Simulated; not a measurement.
# Cs3N (model cell, started as anti-ReO3 type): phonon inputs changed

Aim: a phonon run on Cs3N (model cell, started as anti-ReO3 type) at the usual settings, then tests of other inputs against it.

Program: an electronic-structure code. Level of theory: DFT PBE, scalar-relativistic, plane waves, PAW. Results are calculated unless marked as measured.

Report form: the programs' logs are mostly left out.

The structure was built from a prototype and need not be the compound's stable phase.

## Step 1: The structure

Symmetry: Pm-3m, No. 221, cubic system. Conventional cell: a = 6.178 Å, b = 6.178 Å, c = 6.178 Å, α = 90.00°, β = 90.00°, γ = 90.00°. N has 6 Cs at 3.09 Å nearest. Nearest to Cs lie 2 N at 3.09 Å. Farther neighbours and most contacts between anions are not listed.

Coordinates:

```cif
data_structure
_symmetry_space_group_name_H-M 'P 1'
_symmetry_Int_Tables_number 1
_cell_length_a 6.1776
_cell_length_b 6.1776
_cell_length_c 6.1776
_cell_angle_alpha 90.000
_cell_angle_beta 90.000
_cell_angle_gamma 90.000
_cell_volume 235.75
loop_
_atom_site_label
_atom_site_type_symbol
_atom_site_fract_x
_atom_site_fract_y
_atom_site_fract_z
_atom_site_occupancy
N1 N 0.00000 0.00000 0.00000 1
Cs2 Cs 0.50000 0.00000 0.00000 1
Cs3 Cs 0.00000 0.50000 0.00000 1
Cs4 Cs 0.00000 0.00000 0.50000 1
```

## Step 2: Modes at Γ

The cell comes from relaxations at this level that are not shown. The zone centre is the only wavevector solved here; it holds the modes that light can see, as far as symmetry allows. No field response is asked, since the mesh shows no gap.

input.yaml

```yaml
crystal:
  lattice:
    - [6.1776024162, 0.0, 0.0]
    - [0.0, 6.1776024162, 0.0]
    - [0.0, 0.0, 6.1776024162]
  atoms:
    - { symbol: "N", position: [0.0, 0.0, 0.0] }
    - { symbol: Cs, position: [0.5, 0.0, 0.0] }
    - { symbol: Cs, position: [0.0, 0.5, 0.0] }
    - { symbol: Cs, position: [0.0, 0.0, 0.5] }
kpoints:
  mp_grid: { grid: [6, 6, 6] }
hamiltonian:
  xc: pbe
scf:
  occupations: { method: methfessel_paxton, width: 0.15 }
output:
  eigenvalues: true
phonons:
  method: dfpt
```

Command:

```
$ dft run input.yaml --threads 4 --pin off --max-ram 7168MiB --backend cpu --events-out ev --progress --plain --runs-dir out
```

The job ended after 68 s (4 threads of Arm Neoverse N1, shared host; peak memory 1.6 GiB; 4.3 min of CPU time).

Numbers from this step:

- volume per atom: 58.94 Å³
- gap on the k-mesh: 0 eV
- sum-rule residual before enforcement: 2.99e-5 eV/Å²
- point group: m-3m
- highest optical mode at the zone centre (no LO-TO term): 85.19 cm⁻¹
- lowest optical zone-centre mode: 22.25 cm⁻¹

Patterns of degenerate modes are one choice out of their space. Modes at Γ, with each element's share of the kinetic energy:

```tsv
mode	frequency (cm⁻¹)	symmetry	N %	Cs %
1	0.0	acoustic	3	97
2	0.0	acoustic	3	97
3	0.0	acoustic	3	97
4	22.2	T2u	0	100
5	22.2	T2u	0	100
6	22.2	T2u	0	100
7	51.9	T1u	13	87
8	51.9	T1u	13	87
9	51.9	T1u	13	87
10	85.2	T1u	84	16
11	85.2	T1u	84	16
12	85.2	T1u	84	16
```

Displacements in mode 5 (22.2 cm⁻¹), the largest set to 1:
```
N1   0.00  0.00  0.00
Cs2  0.00  0.68 -1.00
Cs3  0.44  0.00  1.00
Cs4 -0.44 -0.68  0.00
```

Displacements in mode 8 (51.9 cm⁻¹), the largest set to 1:
```
N1  -0.01 -0.40  1.00
Cs2  0.00  0.15 -0.38
Cs3  0.00 -0.27 -0.38
Cs4  0.00  0.15  0.66
```

Before it was imposed, the acoustic sum rule was missed by 3.0e-5 eV/Å². Small misses are needed for a sound result but don't prove that mesh and cutoff are converged. The lowest optical mode is real, 22.2 cm⁻¹.

## Step 3: Test: a typed displacement of 0.3 Å

The change under test: a typed displacement of 0.3 Å. A short step drowns in force noise and a long one picks up anharmonic terms. Against the base run the input also has finite displacements, to which this key belongs, in place of linear response, in the unit cell and a cap on SCF iterations.

input.yaml: that of step 2 with these lines changed.

```diff
@@ -16,2 +16,3 @@
   occupations: { method: methfessel_paxton, width: 0.15 }
+  max_iter: 100
 output:
@@ -19,2 +20,4 @@
 phonons:
-  method: dfpt
+  method: fd
+  supercell: [1, 1, 1]
+  amplitude: 0.3
```

Elapsed: 60 s, on 4 threads; peak memory 0.65 GiB.

The run was cut off at the time limit after its SCF cycle had converged; no result of it is taken.

The program's message: “Warning: RAYON_”

The fault put into the input: a displacement far too long.

## Step 4: Test: a typed displacement of 0.03 Å

The change under test: a typed displacement of 0.03 Å. A short step drowns in force noise and a long one picks up anharmonic terms. Against the base run the input also has finite displacements, to which this key belongs, in place of linear response, in the unit cell.

input.yaml: that of step 3 with these lines changed.

```diff
@@ -16,3 +16,2 @@
   occupations: { method: methfessel_paxton, width: 0.15 }
-  max_iter: 100
 output:
@@ -22,2 +21,2 @@
   supercell: [1, 1, 1]
-  amplitude: 0.3
+  amplitude: 0.03
```

The job ended after 24 s (4 threads; peak memory 0.66 GiB).

Numbers from this step:

* sum-rule residual before enforcement: 3.75e-4 eV/Å²
* highest optical mode at the zone centre (no LO-TO term): 85.18 cm⁻¹
* lowest optical zone-centre mode: 22.24 cm⁻¹

Patterns of degenerate modes are one choice out of their space. The modes at Γ (shares of kinetic energy by element, %):

(Unchanged from step 2.)

With finite displacements and a typed displacement of 0.03 Å in place of linear response, the modes at Γ move by less than 0.1 cm⁻¹.

## Step 5: Test: a typed displacement of 0.0005 Å

The change under test: a typed displacement of 0.0005 Å. A short step drowns in force noise and a long one picks up anharmonic terms. Against the base run the input also has finite displacements, to which this key belongs, in place of linear response, in the unit cell.

input.yaml: that of step 4 with these lines changed.

```diff
@@ -21,2 +21,2 @@
   supercell: [1, 1, 1]
-  amplitude: 0.03
+  amplitude: 0.0005
```

Elapsed: 26 s, on 4 threads; peak memory 0.66 GiB; 99 s of CPU time.

Numbers from this step:

* sum-rule residual before enforcement: 8.69e-5 eV/Å²
* highest optical mode at the zone centre (no LO-TO term): 85.2 cm⁻¹
* lowest optical zone-centre mode: 22.26 cm⁻¹

Patterns of degenerate modes are one choice out of their space. The modes at Γ (shares of kinetic energy by element, %):

```tsv
mode	frequency (cm⁻¹)	symmetry	N %	Cs %
1	0.0	acoustic	3	97
2	0.0	acoustic	3	97
3	0.0	acoustic	3	97
4	22.3	T2u	0	100
5	22.3	T2u	0	100
6	22.3	T2u	0	100
7	51.9	T1u	13	87
8	51.9	T1u	13	87
9	51.9	T1u	13	87
10	85.2	T1u	84	16
11	85.2	T1u	84	16
12	85.2	T1u	84	16
```

With finite displacements and a typed displacement of 0.0005 Å in place of linear response, the modes at Γ move by less than 0.1 cm⁻¹.

## Step 6: Results

* highest optical mode at the zone centre (no LO-TO term), base: 85.2 cm⁻¹
* lowest optical zone-centre mode, base: 22.2 cm⁻¹
* highest optical mode at the zone centre (no LO-TO term), a typed displacement of 0.03 Å: 85.2 cm⁻¹
* lowest optical zone-centre mode, a typed displacement of 0.03 Å: 22.2 cm⁻¹
* highest optical mode at the zone centre (no LO-TO term), a typed displacement of 0.0005 Å: 85.2 cm⁻¹
* lowest optical zone-centre mode, a typed displacement of 0.0005 Å: 22.3 cm⁻¹

With a typed displacement of 0.3 Å the run was stopped at its time limit after 60 s, which says nothing on the setting. With finite displacements and a typed displacement of 0.03 Å in place of linear response, the modes at Γ move by less than 0.1 cm⁻¹. With finite displacements and a typed displacement of 0.0005 Å in place of linear response, the modes at Γ move by less than 0.1 cm⁻¹. With no gap, or one that is small against the smearing, the frequencies hang on the k mesh and the smearing, most of all near Kohn anomalies. Spin-orbit coupling is left out, which can matter for the heavy elements here. The starting cell was built on a prototype and not taken from a measurement, so the phase need not exist. These are harmonic frequencies at zero temperature: anharmonic shifts, linewidths and thermal expansion are left out.

[Logs are printed without paths, hosts, clocks, repeated set-up lines and the standing remarks that a program may print on its own settings, such as how far it seeks lower states.]

[Hosts, paths, dates, database ids (printed as entryN), source tags and the programs' standing remarks are cut or masked in the printed files.]
